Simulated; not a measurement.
# Simulated STM of Ru(0001)-c(4x2)-C, fcc site, part 2 of 3

What would an STM show on Ru(0001)-c(4x2)-C, fcc site at several biases?

Plane-wave DFT, PBE, built-in PAW (the session's first sound run).

So far, work function, upper face (eV): step 2 (relaxing the slab) 5.43.

## (3) Band densities for the images

This step: plane-wave DFT, PBE, built-in PAW; Tersoff-Hamann images.

In the Tersoff-Hamann model the current follows the density of the states between the Fermi level and the bias, at the tip's place. That density is a faint tail, so the mesh is dense, empty bands are added and converged tightly, and narrow windows give the spectrum.

File input.yaml:

```yaml
crystal:
  lattice:
    - [5.4, 0.0, 0.0]
    - [0.0, 4.6765371804, 0.0]
    - [0.0, 0.0, 25.0570087587]
  atoms:
    - { symbol: Ru, position: [0.0, 0.33333333, 0.3392264449] }
    - { symbol: Ru, position: [0.25, 0.83333333, 0.3392264449] }
    - { symbol: Ru, position: [0.5, 0.33333333, 0.3392264449] }
    - { symbol: Ru, position: [0.75, 0.83333333, 0.3392264449] }
    - { symbol: Ru, position: [0.0, 0.0, 0.4245678366] }
    - { symbol: Ru, position: [0.25, 0.5, 0.4245678366] }
    - { symbol: Ru, position: [0.5, 0.0, 0.4245678366] }
    - { symbol: Ru, position: [0.75, 0.5, 0.4245678366] }
    - { symbol: Ru, position: [-0.000200103, 0.332584246, 0.5107631647] }
    - { symbol: Ru, position: [0.25, 0.8352860586, 0.5094570713] }
    - { symbol: Ru, position: [0.500200103, 0.332584246, 0.5107631647] }
    - { symbol: Ru, position: [0.75, 0.8310477762, 0.5084490496] }
    - { symbol: Ru, position: [-0.0102390337, -0.0072074414, 0.5973988314] }
    - { symbol: Ru, position: [0.25, 0.50340981, 0.5979530071] }
    - { symbol: Ru, position: [0.5102390337, -0.0072074414, 0.5973988314] }
    - { symbol: Ru, position: [0.75, 0.5082791685, 0.5927393694] }
    - { symbol: C, position: [0.25, 0.1593668819, 0.6400700693] }
kpoints:
  mp_grid: { grid: [12, 14, 1] }
hamiltonian:
  xc: pbe
scf:
  occupations: { method: fermi_dirac, width: 0.05 }
  convergence: { dr2_threshold: 1.0e-09 }
  n_extra_bands: 33
efield:
  axis: 3
  dipole_correction: true
  ramp_position: 0.97
  ramp_width: 0.06
output:
  band_densities:
    - { e_range: [-0.2, 0] }
    - { e_range: [-0.7, 0] }
    - { e_range: [-1.5, 0] }
    - { e_range: [0, 0.2] }
    - { e_range: [0, 0.7] }
    - { e_range: [0, 1.5] }
    - { e_range: [-2.0, -1.8] }
    - { e_range: [-1.8, -1.6] }
    - { e_range: [-1.6, -1.4] }
    - { e_range: [-1.4, -1.2] }
    - { e_range: [-1.2, -1.0] }
    - { e_range: [-1.0, -0.8] }
    - { e_range: [-0.8, -0.6] }
    - { e_range: [-0.6, -0.4] }
    - { e_range: [-0.4, -0.2] }
    - { e_range: [0.2, 0.4] }
    - { e_range: [0.4, 0.6] }
    - { e_range: [0.6, 0.8] }
    - { e_range: [0.8, 1.0] }
    - { e_range: [1.0, 1.2] }
    - { e_range: [1.2, 1.4] }
    - { e_range: [1.4, 1.6] }
    - { e_range: [1.6, 1.8] }
    - { e_range: [1.8, 2.0] }
  band_residual_tolerance: 0.0001
  dos: { projected: true, e_range: [-5, 4] }
  write_potential: true
  write_density: true
  volumetric_format: npy
```

Started as:

```bash
> dft run input.yaml --threads 4 --pin off --max-ram 6144MiB --backend cpu --events-out ev --progress --plain --runs-dir out
```

Numbers of over 12 decimals in the logs are rounded to 6 here.

Output:

```text
[...]
Crystal: 17 atoms, lattice volume = 632.772 Å³
Basis set: ecut = 420 eV, 12299 PW (Γ)
Bands: 163, of which v1, the nominal top of the filled ones, is band 130 counted from 1 (129 counted from 0)
Symmetry: 2 space group operations
[...]
k-points: 56 of 168 (time reversal used)
[...]
SCF iter   1: F=—  HF=-94300.798456 eV  |F-HF|=—  |Δ(HF+E_count)|=         —  Δρ=9.79e-3  dr2=2.85e0  ethr=1.77e-3  p=-0.038 e·Å  D=-1.09e-2 V/Å  ΔV_dip=0.27 eV  dr2_dipole=9.30e-2  V_vac-E_F(+/−)=4.97/4.70 eV  ⟨swp⟩=7.4  Hψ=36700  notcnv=0  defer=348
[...]
SCF iter  12: F=-94300.728437 eV  HF=-94300.728437 eV  |F-HF|=8.15e-10  |Δ(HF+E_count)|=   2.01e-9  Δρ=1.27e-7  dr2=1.51e-10  ethr=1.00e-12  p=-0.052 e·Å  D=-1.49e-2 V/Å  ΔV_dip=0.37 eV  dr2_dipole=6.50e-13  V_vac-E_F(+/−)=5.43/5.05 eV  ⟨swp⟩=19.7  Hψ=31252  notcnv=0
SCF 1 converged in 12 iterations: F = -94300.728437 eV  dr2 = 1.51e-10
[...]
NSCF: frozen V_eff on 56 k-points
efield: sawtooth ramp at fractional position 0.9700 (kept from the solve that this one continues, or follows in the run), width 0.0600; the density the first Hamiltonian is built on has a dipole p = -0.052 e·Å; the dipole correction subtracts the counter field D = -1.49e-2 V/Å, which shifts the + side's vacuum level by +0.37 eV against the − side's; the planar-averaged density in the ramp window peaks in size at 8.0e-7 e/Å³
[...]
SCF converged after 12 iterations
Free energy (F): -94300.728437 eV
[...]
Internal energy: -94300.568586 eV  (E = F + TS)
E sigma→0 (E₀):  -94300.648512 eV
Entropy (-TS):   -0.159851 eV (-9.403 meV/atom)
Fermi energy:    4.847541 eV
Dipole field:    D = -0.014909 V/Å  (p = -0.052137 e·Å, saw-weighted, corrected)
Work function:   Φ+ = 5.4284 eV   Φ− = 5.0548 eV
[...]
--- Band table (eV; the first three rows and the last of 56) ---
  k-point 0: bands = [... 126 lower, 4.7706, 4.8515, 4.9559, 4.9699, 5.0809, 5.0907, 5.3371, 5.4409, ... 29 higher]
  k-point 1: bands = [... 126 lower, 4.8031, 4.8921, 4.9370, 4.9611, 5.0875, 5.1077, 5.2100, 5.4382, ... 29 higher]
  k-point 2: bands = [... 126 lower, 4.7219, 4.8538, 4.9125, 5.0516, 5.0814, 5.1933, 5.2029, 5.4483, ... 29 higher]
  k-point 55: bands = [... 126 lower, 4.5081, 4.5081, 4.6006, 4.6569, 4.8120, 4.8881, 5.1865, 5.1876, ... 29 higher]
--- Band densities, each state counted as filled ---
  window                                       electrons  max residual (eV)  cut levels
  e_range: [-0.2, 0]                            3.797619             3.0e-6           0
  e_range: [-0.7, 0]                           12.690476             3.0e-6           0
  e_range: [-1.5, 0]                           28.738095             3.0e-6           0
  e_range: [0, 0.2]                             3.916667             1.8e-5           0
  e_range: [0, 0.7]                            14.154762             3.5e-5           0
  e_range: [0, 1.5]                            34.500000             3.5e-5           0
  e_range: [-2, -1.8]                           5.238095             2.0e-6           0
  e_range: [-1.8, -1.6]                         5.285714             2.1e-6           0
  e_range: [-1.6, -1.4]                         4.940476             2.1e-6           0
  e_range: [-1.4, -1.2]                         4.714286             1.8e-6           0
  e_range: [-1.2, -1]                           2.869048             2.3e-6           0
  e_range: [-1, -0.8]                           3.595238             2.2e-6           0
  e_range: [-0.8, -0.6]                         4.047619             2.3e-6           0
  e_range: [-0.6, -0.4]                         3.726190             2.3e-6           0
  e_range: [-0.4, -0.2]                         3.238095             2.3e-6           0
  e_range: [0.2, 0.4]                           3.869048             2.2e-5           0
  e_range: [0.4, 0.6]                           4.047619             3.2e-5           0
  e_range: [0.6, 0.8]                           4.345238             3.5e-5           0
  e_range: [0.8, 1]                             5.345238             3.2e-5           0
  e_range: [1, 1.2]                             4.785714             3.3e-5           0
  e_range: [1.2, 1.4]                           5.500000             3.2e-5           0
  e_range: [1.4, 1.6]                           4.869048             2.7e-5           0
  e_range: [1.6, 1.8]                           2.702381             3.1e-5           0
  e_range: [1.8, 2]                             1.547619             5.4e-6           0
```

It took 11 min on 4 threads of Intel Xeon Platinum 8259CL at 2.50GHz (Skylake/Cascade Lake), shared host; peak memory 5 GiB.

In the SCF lines HF is the Harris–Foulkes energy and dr2 the Hartree energy of the density residual, in eV; the loop may stop once dr2 is under the threshold and the program's other checks hold. Hψ counts applications of the Hamiltonian.

Numbers from this step:

```
energy at zero smearing        : -94300.6485 eV
work function, upper face      : 5.428 eV
work function, lower face      : 5.055 eV
dipole along the normal        : -0.05214 e·Å
decay constant at -0.2 V       : 1.355 Å⁻¹
decay constant at -0.7 V       : 1.357 Å⁻¹
decay constant at -1.5 V       : 1.372 Å⁻¹
decay constant at +0.2 V       : 1.337 Å⁻¹
decay constant at +0.7 V       : 1.264 Å⁻¹
decay constant at +1.5 V       : 1.232 Å⁻¹
step between the vacuum levels : 0.3736 eV
```

Tip height over the top atom over a1 and a2. Constant current at the density 1.637e-06 e/Å^3, sample bias +1.5 V.

Ten even steps from '0' (4.37 Å) to '9' (4.72 Å):
```
34567776543210000012
23455555432110000011
12334443321100000001
11222222211000000000
01122222110000000000
11122222111000000000
12233333221100000001
23344444332100000001
34556665543210000012
45677777654211000112
46788888764321000123
56789998765321000123
57899999875421000124
57899999875421000124
56789998765321000123
45678887654321000123
```
Columns: a1 from 0 to 0.95; rows upwards: a2 from 0 to 0.938.

Tip height over the top atom over a1 and a2. Constant current at the density 6.304e-06 e/Å^3, sample bias -0.2 V.

Values in Å, 12 rows by 16 columns, each cell a mean:
```
2.99 3.00 3.01 3.01 3.02 3.01 3.01 3.00 2.99 3.00 3.00 3.00 3.00 3.00 3.00 3.00
2.97 2.96 2.95 2.95 2.94 2.95 2.95 2.96 2.97 2.99 3.00 3.01 3.01 3.01 3.00 2.98
2.95 2.93 2.92 2.91 2.91 2.91 2.92 2.93 2.96 2.98 2.99 3.01 3.01 3.00 2.99 2.97
2.94 2.93 2.93 2.93 2.93 2.93 2.93 2.93 2.94 2.96 2.98 2.99 2.99 2.99 2.97 2.96
2.94 2.94 2.95 2.96 2.97 2.96 2.95 2.94 2.94 2.94 2.96 2.97 2.97 2.97 2.95 2.94
2.94 2.96 2.99 3.01 3.02 3.01 2.98 2.95 2.93 2.92 2.93 2.94 2.94 2.94 2.93 2.92
2.95 2.99 3.04 3.07 3.08 3.07 3.03 2.99 2.93 2.91 2.90 2.90 2.90 2.90 2.90 2.91
2.97 3.03 3.08 3.12 3.14 3.12 3.08 3.02 2.95 2.91 2.89 2.88 2.88 2.88 2.89 2.91
3.00 3.07 3.12 3.16 3.17 3.16 3.11 3.06 2.98 2.93 2.90 2.89 2.88 2.89 2.90 2.94
3.03 3.09 3.14 3.17 3.19 3.17 3.13 3.08 3.01 2.96 2.93 2.92 2.92 2.92 2.94 2.97
3.04 3.08 3.12 3.15 3.16 3.15 3.12 3.07 3.02 2.99 2.96 2.95 2.95 2.96 2.97 2.99
3.02 3.05 3.08 3.10 3.11 3.10 3.08 3.05 3.02 3.00 2.99 2.98 2.98 2.98 2.99 3.00
```
Columns: a1 from 0 to 0.95; rows upwards: a2 from 0 to 0.938.

Tip height over the top atom over a1 and a2. Constant current at the density 1.075e-07 e/Å^3, sample bias -0.2 V.

Ten even steps from '_' (4.44 Å) to '@' (4.58 Å):
```
========================++++++++++++++==
----::::::::::::::----==++++******++++==
--::....______....::--====++******++====
::....__________....::--==++++++++++==--
::....__________....::--====++++++====--
::..................::::--==========--::
::::::::::::::::::::::::::----------::::
::::----======----::::::::::::::::::::::
::--==++++**++++==--::::::::::::::::::::
--==++**######**++==--::..............::
==++**%%%%@@%%%%**++==::::..........::::
==**##%%@@@@@@%%##**==--::::::..::::::--
++**##%%@@@@@@%%##**++==--::::::::::--==
++**##%%@@@@@@%%##**++====----------====
++****####%%####****++==================
++++++++******++++++++====++++++++++====
```
Columns: a1 from 0 to 0.95; rows upwards: a2 from 0 to 0.938.

Tip height over the top atom over a1 and a2. Constant current at the density 3.778e-05 e/Å^3, sample bias -1.5 V.

Values in Å, 12 rows by 16 columns, each cell a mean:
```
3.03 3.04 3.05 3.06 3.06 3.05 3.05 3.04 3.02 3.02 3.01 3.01 3.01 3.01 3.01 3.02
2.99 2.99 2.99 2.99 2.99 2.99 2.99 2.99 2.99 2.99 3.00 3.00 3.00 3.00 3.00 2.99
2.95 2.95 2.94 2.93 2.93 2.93 2.94 2.95 2.96 2.96 2.97 2.97 2.98 2.97 2.97 2.96
2.92 2.91 2.91 2.91 2.91 2.91 2.91 2.91 2.92 2.93 2.93 2.94 2.94 2.94 2.93 2.93
2.91 2.91 2.92 2.93 2.93 2.93 2.92 2.91 2.90 2.90 2.91 2.91 2.91 2.91 2.91 2.90
2.91 2.93 2.95 2.97 2.97 2.97 2.95 2.92 2.90 2.89 2.88 2.88 2.88 2.88 2.88 2.89
2.93 2.97 3.01 3.04 3.05 3.03 3.00 2.97 2.92 2.89 2.88 2.87 2.87 2.87 2.88 2.90
2.97 3.02 3.06 3.09 3.10 3.09 3.06 3.01 2.96 2.92 2.89 2.88 2.88 2.88 2.90 2.92
3.02 3.07 3.11 3.14 3.15 3.14 3.10 3.06 3.00 2.96 2.93 2.91 2.90 2.91 2.93 2.96
3.05 3.10 3.14 3.17 3.18 3.17 3.14 3.09 3.04 3.00 2.97 2.95 2.95 2.96 2.97 3.00
3.07 3.10 3.14 3.16 3.17 3.16 3.13 3.10 3.05 3.02 3.00 2.98 2.98 2.99 3.00 3.03
3.06 3.09 3.11 3.13 3.13 3.12 3.11 3.08 3.05 3.03 3.01 3.00 3.00 3.01 3.02 3.03
```
Columns: a1 from 0 to 0.95; rows upwards: a2 from 0 to 0.938.

Density over a1 and a2. Constant height 4.5 Å over the top atom, sample bias +0.2 V.

Ten even steps from '_' (0.81 × 1e-7 e/Å³) to '@' (1.29 × 1e-7 e/Å³):
```
++++**************++++==================
====++++++++++++++======================
--==================--------------------
----------------------------------------
::::::----------::::::::::::::::::::::::
::::::----------::::::::..............::
..::::----------::::....................
..::----======----::....______________..
::::--==++++++==--::::..______________..
::--==++******++==--::..______________..
--==++####%%####++==--::..__________..::
==++**%%%%@@%%%%**++==::....______....::
==**##%%@@@@@@%%##**==--::::......::::--
++**##@@@@@@@@@@##**++==--::::::::::--==
++**##%%@@@@@@%%##**++====----------====
++**####%%%%%%####**++++====------====++
```
Columns: a1 from 0 to 0.95; rows upwards: a2 from 0 to 0.938.

Table of local density of states 4 A over the top atom by energy, zero at the Fermi level; values in e/(Å³ eV):

```tsv
energy (eV)	mean over the cell	over C (atom 17)	over Ru (atom 13)
-1.90	6.1e-7	1.2e-6	6.9e-7
-1.70	6.1e-7	1.0e-6	7.0e-7
-1.50	1.1e-6	2.3e-6	1.2e-6
-1.30	1.2e-6	2.3e-6	1.4e-6
-1.10	9.9e-7	1.3e-6	1.2e-6
-0.90	1.3e-6	1.8e-6	1.3e-6
-0.70	1.9e-6	2.7e-6	2.4e-6
-0.50	2.2e-6	2.5e-6	2.4e-6
-0.30	1.8e-6	1.4e-6	1.8e-6
-0.10	2.1e-6	2.8e-6	2.1e-6
0.10	1.9e-6	2.7e-6	2.1e-6
0.30	2.7e-6	3.8e-6	3.2e-6
0.50	3.7e-6	6.5e-6	4.0e-6
0.70	3.3e-6	7.0e-6	3.5e-6
0.90	5.2e-6	1.2e-5	5.5e-6
1.10	3.8e-6	8.0e-6	3.9e-6
1.30	4.3e-6	9.3e-6	4.6e-6
1.50	5.1e-6	9.4e-6	5.3e-6
1.70	4.1e-6	5.9e-6	4.2e-6
1.90	8.0e-6	1.2e-5	7.7e-6
```

States from 0 to 1.5 eV. Planar mean of the window's density against height over the top atom:

```tsv
height over the top atom (Å)	planar mean of the window's density (e/Å³)
1.50	0.00276
1.75	0.00148
2.00	8.0e-4
2.25	4.3e-4
2.50	2.3e-4
2.75	1.2e-4
3.00	6.7e-5
3.25	3.6e-5
3.50	1.9e-5
3.75	1.0e-5
4.00	5.6e-6
4.25	3.0e-6
4.50	1.6e-6
4.75	8.9e-7
5.00	4.9e-7
5.25	2.7e-7
5.50	1.5e-7
5.75	8.0e-8
6.00	4.4e-8
6.25	2.5e-8
6.50	1.4e-8
6.75	7.6e-9
7.00	4.3e-9
7.25	2.5e-9
```

Projected DOS per atom over height of the atomic layer and energy from the Fermi level. Layers: Ru4 Ru4 Ru4 Ru4 C from below.

Ten even steps from '0' (0.19 states/eV) to '9' (2.40 states/eV), each cell a mean:
```
00000
00001
00013
00001
10001
23320
58741
65551
54441
53350
52340
52341
52340
74460
96560
65560
66660
33441
33321
55653
45452
34332
```
Columns: height of the atomic layer (Å) from 8.5 to 16.0 (not evenly spaced); rows upwards: energy from the Fermi level (eV) from -4.97 to 3.92.

Band density in the cb plane at fractional x = 0.250, with atoms of Ru and C within 0.2 Å of it.

Ten steps, logarithmic in the rise over the least value, from '0' (0.00 Å⁻³) to '9' (0.13 Å⁻³), each cell a mean:
```
57888631232246886422222122100000000000000000
68999731221257887532222211000000000000000000
57999741222246887532333321000000000000000000
46876533454335775334666532100000000000000000
34444335777523453246898643100000000000000000
23333347888521232258999753100000000000000000
23332247887522221259998643210000000000000000
34433235665423332147776443210000000000000000
33433223332222332123444455320000000000000000
33332212211111221111124576421000000000000000
33333322221112332112224566420000000000000000
45566422332124664222333344210000000000000000
```
Columns run along c (16.0 Å, from fractional 0.30 to 0.94 of the cell), rows up along b (4.7 Å). Atoms in or near the plane, at fractional coordinates: Ru at (0.34, 0.83), Ru at (0.42, 0.50), Ru at (0.51, 0.84), Ru at (0.60, 0.50), C at (0.64, 0.16).

Band density in the cb plane at fractional x = 0.250, with atoms of Ru and C within 0.2 Å of it.

Ten steps, logarithmic in the rise over the least value, from '0' (0.00 Å⁻³) to '9' (0.42 Å⁻³), each cell a mean:
```
57888632332247887432222222100000000000000000
68999731222257997532222211000000000000000000
57999732332257987533343321000000000000000000
46777533555446776434566532100000000000000000
34444346787533444346788642100000000000000000
33333357888632222258998743100000000000000000
33333346887632321258997543110000000000000000
34443335775433332247776443210000000000000000
34443223443222332124444554310000000000000000
34333212221111222112224666420000000000000000
34433322221112332212224565320000000000000000
45666422332234665322323444210000000000000000
```
Columns run along c (16.0 Å, from fractional 0.30 to 0.94 of the cell), rows up along b (4.7 Å). Atoms in or near the plane, at fractional coordinates: Ru at (0.34, 0.83), Ru at (0.42, 0.50), Ru at (0.51, 0.84), Ru at (0.60, 0.50), C at (0.64, 0.16).

Band density in the cb plane at fractional x = 0.250, with atoms of Ru and C within 0.2 Å of it.

Ten steps, logarithmic in the rise over the least value, from '0' (0.00 × 1e-1 Å⁻³) to '9' (9.25 × 1e-1 Å⁻³), each cell a mean:
```
57888643332357887532322222100000000000000000
57999742222358997532333221100000000000000000
58999742333357898533444321000000000000000000
46777544565446776544566532100000000000000000
34544346887533444346788642100000000000000000
33333357887632222358998642100000000000000000
34433346887632332358997542100000000000000000
34443335776433333347876443210000000000000000
34443323444323333224444554310000000000000000
34443222333223332212234666420000000000000000
34443322333223443212234566420000000000000000
45666433333335665322333444210000000000000000
```
Columns run along c (16.0 Å, from fractional 0.30 to 0.94 of the cell), rows up along b (4.7 Å). Atoms in or near the plane, at fractional coordinates: Ru at (0.34, 0.83), Ru at (0.42, 0.50), Ru at (0.51, 0.84), Ru at (0.60, 0.50), C at (0.64, 0.16).

By hand: a state at energy E under a flat barrier decays with κ = 0.512 √(barrier in eV) Å⁻¹. For the window at +0.2 V the mean barrier is 5.43 − (+0.10) = 5.33 eV, so κ = 1.18 Å⁻¹ for states at the zone centre; the fit gives 1.34 Å⁻¹. It is larger, as for states with momentum along the surface, which decay faster.

Over the biases and setpoints the corrugation runs from 0.12 to 0.57 Å.

(Continued in part 3 of 3.)

[Logs are printed without paths, hosts, clocks, repeated set-up lines and the standing remarks that a program may print on its own settings, such as how far it seeks lower states.]

[Hosts, paths, dates, database ids (printed as entryN), source tags and the programs' standing remarks are cut or masked in the printed files.]
